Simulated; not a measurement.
# Simulated STM of Ag(110)-(3x1)-Mn surface alloy, part 4 of 4

Wanted: filled- and empty-state images of Ag(110)-(3x1)-Mn surface alloy.

Plane-wave DFT, LDA, built-in PAW (the session's first sound run).

So far, work function, upper face (eV): step 2 (relaxation) 4.42; step 3 (images and spectra) 4.42.

## (5) The same run with other settings: hamiltonian.dispersion = "d3bjatm"

This step: plane-wave DFT, LDA, built-in PAW; Tersoff-Hamann images, but for the change named below.

Another changed input: it repeats the earlier run that gave the images with hamiltonian.dispersion to d3bjatm; its output block differs too.

The input, input.yaml:

```yaml
crystal:
  lattice:
    - [4.09, 0.0, 0.0]
    - [0.0, 8.6762002052, 0.0]
    - [0.0, 0.0, 23.0841334701]
  atoms:
    - { symbol: Ag, position: [0.0, 1.7e-09, 0.3682182834] }
    - { symbol: Ag, position: [0.0, 0.3333333317, 0.3682182834] }
    - { symbol: Ag, position: [0.0, 0.6666666667, 0.3682182834] }
    - { symbol: Ag, position: [0.5, 0.1666666667, 0.4308601568] }
    - { symbol: Ag, position: [0.5, 0.5000000017, 0.4308601568] }
    - { symbol: Ag, position: [0.5, 0.8333333317, 0.4308601568] }
    - { symbol: Ag, position: [0.0, 0.0002923026, 0.4874721495] }
    - { symbol: Ag, position: [0.0, 0.3330410307, 0.4874721495] }
    - { symbol: Ag, position: [0.0, 0.6666666667, 0.4873269544] }
    - { symbol: Ag, position: [0.5, 0.1666666667, 0.5524414659] }
    - { symbol: Ag, position: [0.5, 0.5026820927, 0.5534117591] }
    - { symbol: Ag, position: [0.5, 0.8306512406, 0.5534117591] }
    - { symbol: Ag, position: [0.0, -0.002113753, 0.6041946418] }
    - { symbol: Ag, position: [0.0, 0.3354470863, 0.6041946418] }
    - { symbol: Mn, position: [0.0, 0.6666666667, 0.6001775929], spin: 3.5 }
magnetization:
  spin_polarized: true
kpoints:
  mp_grid: { grid: [14, 8, 1] }
hamiltonian:
  xc: lda
  dispersion: d3bjatm
scf:
  occupations: { method: fermi_dirac, width: 0.05 }
  convergence: { dr2_threshold: 1.0e-09 }
  n_extra_bands: 30
efield:
  axis: 3
  dipole_correction: true
  ramp_position: 0.97
  ramp_width: 0.06
output:
  band_densities: [{ e_range: [-0.4, 0] }, { e_range: [0, 0.4] }]
  write_potential: true
  write_density: true
  volumetric_format: npy
```

The run is started by

```
$ dft run input.yaml --threads 8 --pin off --max-ram 12288MiB --backend cpu --events-out ev --progress --plain --runs-dir out
```

Numbers of over 12 decimals in the logs are rounded to 6 here.

The program printed:

```text
Warning: the engine holds no damping parameters fitted to this dispersion correction and functional, so the run takes those fitted to pbe (hamiltonian.dispersion, under Limitations)
[...]
Crystal: 15 atoms, lattice volume = 819.156 Å³
Basis set: ecut = 420 eV, 15993 PW (Γ)
Bands: 171, of which v1, the nominal top of the filled ones, is band 141 counted from 1 (140 counted from 0)
Symmetry: 4 space group operations
k-points: 40 of 112
[...]
Starting moments: Σ|m| = 3.5 μB on 1 of 15 sites
[...]
SCF iter   1: F=—  HF=-108258.250495 eV  |F-HF|=—  |Δ(HF+E_count)|=         —  Δρ=2.63e-2 (↑2.63e-2 ↓2.40e-2)  dr2=1.97e1  dr2_m=9.57e-1  M=4.404 μB ∫|m|=4.605 μB  β_m=1.00  ethr=3.10e-3  p=-0.000 e·Å  D=-1.96e-7 V/Å  ΔV_dip=0.00 eV  dr2_dipole=1.44e-1  V_vac-E_F(+/−)=5.00/5.00 eV  ⟨swp⟩=7.5  Hψ=56849  notcnv=0  defer=456
[...]
SCF iter  15: F=-108253.468515 eV  HF=-108253.468515 eV  |F-HF|=4.80e-10  |Δ(HF+E_count)|=   2.11e-8  Δρ=1.02e-8 (↑1.02e-8 ↓9.34e-9)  dr2=2.59e-12  dr2_m=1.33e-13  M=4.437 μB ∫|m|=4.767 μB  ethr=1.00e-12  p=0.019 e·Å  D=4.18e-3 V/Å  ΔV_dip=-0.10 eV  dr2_dipole=4.22e-15  V_vac-E_F(+/−)=4.42/4.52 eV  ⟨swp⟩=2.7  Hψ=33371  notcnv=0
WARN: dispersion: an atom stands within reach of a switch of its C6 between two reference coordination numbers of its element: through that C6 alone, e_disp changes by 0.025 eV or more while the distances to its neighbours run over a stretch of 0.05 Å that contains this geometry (sites counted from 0 in the run's list of atoms or, in a supercell that it derives, in that cell's: here a list of 15) — site 14 (Mn): coordination number 5.463 (about 5.09 to 5.84 with every neighbour 0.05 Å farther or nearer), switch near 5.763 between the references 1.641 (weight 1.00) and 9.885 (weight 0.00), e_disp changing by some 0.20 eV. [rest of the remark cut]
SCF 1 converged in 15 iterations: F = -108253.468515 eV  dr2 = 2.59e-12
[...]
SCF converged after 15 iterations
Magnetization: 4.4367 μB (142.7184 up, 138.2816 down)
Absolute magnetization: 4.7745 μB (∫|ρ↑−ρ↓|, with the PAW one-centre terms)
[...]
Per-site moments (μB) at R_I (Å): [(-0.00140761, 1.135560), (-0.00140761, 1.135560), (0.00298783, 1.134177), (-0.0064502, 1.157722), (-0.00406959, 1.164691), (-0.00406959, 1.164691), (-0.0028505, 1.111489), (-0.0028505, 1.111489), (0.028886, 1.074587), (0.00407273, 1.148623), (0.033032, 1.119974), (0.033032, 1.119974), (0.00949409, 1.111489), (0.00949409, 1.111489), (4.024906, 1.074587)]
Free energy (F): -108253.468515 eV
[...]
Internal energy: -108253.424976 eV  (E = F + TS)
E sigma→0 (E₀):  -108253.446746 eV
Entropy (-TS):   -0.043538 eV (-2.903 meV/atom)
Fermi energy:    2.162265 eV
Dipole field:    D = 0.004176 V/Å  (p = 0.018903 e·Å, saw-weighted, corrected)
Work function:   Φ+ = 4.4241 eV   Φ− = 4.5205 eV
[...]
--- Band table (eV; the first three rows and the last of 80) ---
  k-point 0 ↑: bands = [... 137 lower, -0.2658, -0.1061, 0.0255, 0.0433, 0.7440, 2.3657, 2.4184, 2.9485, ... 26 higher]
  k-point 1 ↑: bands = [... 137 lower, -0.2632, -0.0805, 0.0184, 0.5162, 0.7706, 1.9947, 2.8371, 2.9969, ... 26 higher]
  k-point 2 ↑: bands = [... 137 lower, -0.2576, 0.0035, 0.3823, 0.8400, 1.2205, 1.6602, 3.0727, 3.3595, ... 26 higher]
  k-point 39 ↓: bands = [... 137 lower, 1.6958, 2.2056, 2.3442, 2.7247, 2.8199, 2.9923, 3.1226, 3.2391, ... 26 higher]
--- Band densities, each state counted as filled ---
  window                                       electrons  max residual (eV)  cut levels
  e_range: [-0.4, 0]                 0.812500 + 1.080357             2.3e-6           0
  e_range: [0, 0.4]                  0.901786 + 1.196429             5.3e-6           0
```

It took 1.9 min on 8 threads of AMD EPYC 9B45 (Zen 5), shared host; peak memory 9.2 GiB; 14 min of CPU time.

Numbers from this step:

```yaml
energy_at_zero_smearing: -108253.4467 eV
```

Tip height over the top atom over a1 and a2. Constant current at the density 2.352e-04 e/Å^3, sample bias -0.4 V.

Ten even steps from '0' (2.27 Å) to '9' (2.71 Å), each cell a mean:
```
999887765443221112234456778899
888777654432211111223445677788
777665544322110001122344556677
665554433211000000011233445556
555544332211000000011223344555
555444332110000000001123344455
555444332110000000001123344455
555444332110000000001123344455
555444332110000000001123344455
555544332211000000011223344555
666554433211000000011233445566
777666544322110001122344566677
888777655432211111223455677788
999887765543221112234556778899
999998776543322122334567789999
999998776543222122234567789999
999988765543221112234556788999
999887765443211111234456778899
999887765443211111234456778899
999988766543221112234566788999
999998776543322122334567789999
999998776543322122334567789999
```
Columns: a1 from 0 to 0.967; rows upwards: a2 from 0 to 0.967.

Tip height over the top atom over a1 and a2. Constant current at the density 2.405e-04 e/Å^3, sample bias -0.4 V, tip polarisation 0.4 along the up spin.

Values in Å, 12 rows by 16 columns, each cell a mean:
```
2.65 2.64 2.60 2.56 2.49 2.43 2.36 2.32 2.31 2.34 2.39 2.46 2.52 2.58 2.62 2.65
2.59 2.58 2.55 2.50 2.44 2.38 2.33 2.30 2.29 2.31 2.36 2.41 2.47 2.52 2.56 2.58
2.57 2.56 2.53 2.48 2.43 2.38 2.33 2.30 2.30 2.31 2.35 2.40 2.46 2.51 2.54 2.57
2.59 2.58 2.55 2.50 2.45 2.40 2.35 2.32 2.31 2.33 2.37 2.42 2.48 2.52 2.56 2.59
2.58 2.57 2.54 2.50 2.44 2.39 2.34 2.31 2.31 2.33 2.36 2.41 2.47 2.52 2.56 2.58
2.57 2.56 2.53 2.48 2.43 2.38 2.33 2.30 2.29 2.31 2.35 2.40 2.46 2.50 2.54 2.56
2.61 2.60 2.57 2.52 2.46 2.40 2.34 2.31 2.30 2.32 2.37 2.43 2.49 2.55 2.59 2.61
2.67 2.66 2.62 2.57 2.51 2.44 2.38 2.33 2.32 2.35 2.41 2.47 2.54 2.60 2.64 2.67
2.68 2.66 2.63 2.58 2.52 2.45 2.38 2.34 2.33 2.35 2.41 2.48 2.55 2.61 2.65 2.67
2.65 2.64 2.60 2.56 2.49 2.43 2.36 2.32 2.31 2.34 2.39 2.46 2.52 2.58 2.62 2.65
2.66 2.65 2.61 2.56 2.50 2.43 2.37 2.33 2.32 2.34 2.40 2.46 2.53 2.59 2.63 2.66
2.68 2.67 2.64 2.59 2.52 2.45 2.39 2.34 2.33 2.36 2.41 2.48 2.55 2.61 2.65 2.68
```
Columns: a1 from 0 to 0.967; rows upwards: a2 from 0 to 0.967.

Tip height over the top atom over a1 and a2. Constant current at the density 2.269e-04 e/Å^3, sample bias +0.4 V.

Ten even steps from '_' (2.19 Å) to '@' (2.66 Å), each cell a mean:
```
@@@@@@@@@@%%%%##****++====----------====++****##%%%%@@@@@@@@
@@@@@@@@%%%%####****++====----------====++****####%%%%@@@@@@
@@@@%%%%%%%%####**++++====----------====++++**####%%%%%%%%@@
%%%%%%%%%%####****++++======------======++++****####%%%%%%%%
%%%%%%%%######****++++======------======++++****######%%%%%%
%%%%%%%%####******++++======------======++++******####%%%%%%
%%%%%%######****++++++====----------====++++++****######%%%%
%%%%%%######****++++++====----------====++++++****######%%%%
%%%%%%%%####******++++======------======++++******####%%%%%%
%%%%%%%%######****++++======------======++++****######%%%%%%
%%%%%%%%%%####****++++======------======++++****####%%%%%%%%
@@@@@@%%%%%%####**++++====----------====++++**####%%%%%%@@@@
@@@@@@@@%%%%####****++====----------====++****####%%%%@@@@@@
@@@@@@@@@@%%%%##****++====----------====++****##%%%%@@@@@@@@
@@@@@@@@@@%%%%##**++++==--::::::::::--==++++**##%%%%@@@@@@@@
@@@@@@@@%%%%##****++==--::::......::::--==++****##%%%%@@@@@@
@@@@%%%%%%##****++==--::....______....::--==++****##%%%%%%@@
%%%%%%%%####**++==----::..__________..::----==++**####%%%%%%
%%%%%%%%####**++==----::..__________..::----==++**####%%%%%%
@@@@%%%%%%####**++==--::....______....::--==++**####%%%%%%@@
@@@@@@@@%%%%##****++==--::::......::::--==++****##%%%%@@@@@@
@@@@@@@@@@%%%%##**++++==--::::::::::--==++++**##%%%%@@@@@@@@
```
Columns: a1 from 0 to 0.967; rows upwards: a2 from 0 to 0.967.

Tip height over the top atom over a1 and a2. Constant current at the density 2.286e-04 e/Å^3, sample bias +0.4 V, tip polarisation 0.4 along the up spin.

Values in Å, 12 rows by 16 columns, each cell a mean:
```
2.64 2.62 2.59 2.55 2.50 2.44 2.38 2.35 2.34 2.36 2.41 2.47 2.53 2.57 2.61 2.63
2.60 2.59 2.57 2.53 2.48 2.43 2.38 2.35 2.35 2.37 2.40 2.45 2.50 2.55 2.58 2.60
2.60 2.59 2.57 2.53 2.49 2.44 2.40 2.38 2.37 2.39 2.42 2.46 2.51 2.55 2.58 2.60
2.62 2.61 2.59 2.55 2.51 2.46 2.42 2.40 2.39 2.41 2.44 2.48 2.53 2.57 2.60 2.62
2.62 2.61 2.58 2.55 2.50 2.46 2.42 2.39 2.38 2.40 2.43 2.48 2.52 2.56 2.59 2.61
2.60 2.59 2.56 2.53 2.48 2.43 2.39 2.36 2.36 2.38 2.41 2.46 2.50 2.55 2.58 2.60
2.62 2.60 2.58 2.54 2.49 2.43 2.38 2.35 2.34 2.36 2.41 2.46 2.51 2.56 2.59 2.61
2.64 2.63 2.60 2.56 2.50 2.44 2.38 2.34 2.33 2.36 2.41 2.47 2.53 2.58 2.62 2.64
2.62 2.61 2.58 2.53 2.47 2.40 2.34 2.29 2.28 2.31 2.37 2.43 2.50 2.56 2.60 2.62
2.59 2.57 2.54 2.49 2.42 2.35 2.28 2.23 2.22 2.25 2.31 2.38 2.45 2.51 2.56 2.58
2.60 2.58 2.55 2.50 2.44 2.37 2.30 2.25 2.24 2.27 2.33 2.40 2.47 2.53 2.57 2.59
2.64 2.62 2.59 2.55 2.49 2.42 2.36 2.31 2.30 2.33 2.39 2.45 2.52 2.57 2.61 2.63
```
Columns: a1 from 0 to 0.967; rows upwards: a2 from 0 to 0.967.

```csv
quantity,this run,earlier run,difference
"work function, upper face (eV)",4.424,4.424,3.3e-9
"work function, lower face (eV)",4.521,4.521,-3.2e-9
dipole along the normal (e·Å),0.01890,0.01890,-1.3e-9
total moment (μB),4.437,4.437,-5.4e-10
decay constant at -0.4 V (Å⁻¹),1.210,1.210,-2.6e-11
"corrugation at -0.4 V, setpoint from 2.5 Å (Å)",0.4492,0.4492,7.9e-11
"corrugation at -0.4 V, setpoint from 2.5 Å, polarised tip (Å)",0.4037,0.4037,1.8e-11
decay constant at +0.4 V (Å⁻¹),1.201,1.201,-1.6e-10
"corrugation at +0.4 V, setpoint from 2.5 Å (Å)",0.4796,0.4796,6.6e-12
```

Nothing in the table moves by 0.01 in its unit (for the dipole 0.5 % and 5e-5 e·Å).

## (6) What came out

```json
{"work function": "4.42 eV", "filled states, sample bias -0.05 V, setpoint the mean density at 2.5 Å": "corrugation 0.89 Å, highest over Ag", "filled states, sample bias -0.05 V, setpoint the mean density at 4 Å": "corrugation 0.67 Å, highest 1.5 Å off the nearest upper atom (Ag)", "filled states, sample bias -0.4 V, setpoint the mean density at 2.5 Å": "corrugation 0.45 Å, highest over Ag", "filled states, sample bias -0.4 V, setpoint the mean density at 4 Å": "corrugation 0.34 Å, highest 1.5 Å off the nearest upper atom (Ag)", "filled states, sample bias -1.2 V, setpoint the mean density at 2.5 Å": "corrugation 0.40 Å, highest over Ag", "filled states, sample bias -1.2 V, setpoint the mean density at 4 Å": "corrugation 0.22 Å, highest over Ag", "empty states, sample bias +0.05 V, setpoint the mean density at 2.5 Å": "corrugation 0.58 Å, highest over Ag", "empty states, sample bias +0.05 V, setpoint the mean density at 4 Å": "corrugation 0.31 Å, highest 1.5 Å off the nearest upper atom (Ag)", "empty states, sample bias +0.4 V, setpoint the mean density at 2.5 Å": "corrugation 0.48 Å, highest over Ag", "empty states, sample bias +0.4 V, setpoint the mean density at 4 Å": "corrugation 0.26 Å, highest over Ag", "empty states, sample bias +1.2 V, setpoint the mean density at 2.5 Å": "corrugation 0.81 Å, highest over Mn", "empty states, sample bias +1.2 V, setpoint the mean density at 4 Å": "corrugation 0.41 Å, highest over Mn"}
```

In words: The bright spots lie over Ag or, by bias and height, over a site between the upper atoms in the filled states and over Ag or, by bias and height, over a site between the upper atoms or, by bias and height, over Mn in the empty states, with corrugations from 0.22 to 0.89 Å. Between 3 and 5 Å the density falls as exp(−2κz) with κ from 1.00 to 1.24 Å⁻¹, so the current drops by a factor of 7.4 to 12 per ångström. A spin-polarised tip changes the corrugation; over all biases run the largest change is from 0.34 to 0.24 Å. Windows of 0.1 eV or less hold few states of the mesh, so their images are sensitive to sampling. The Tersoff-Hamann model takes an s-wave tip and leaves out forces between tip and sample. Images nearer than 3 Å are at the edge of what it can describe. The in-plane cell was held at the value typed in, not relaxed. The magnetic order is the one reached from the typed start; other orders were not compared. Spin-orbit coupling is left out, which matters for the bands of elements this heavy.

[Logs are printed without paths, hosts, clocks, repeated set-up lines and the standing remarks that a program may print on its own settings, such as how far it seeks lower states.]

[Hosts, paths, dates, database ids (printed as entryN), source tags and the programs' standing remarks are cut or masked in the printed files.]
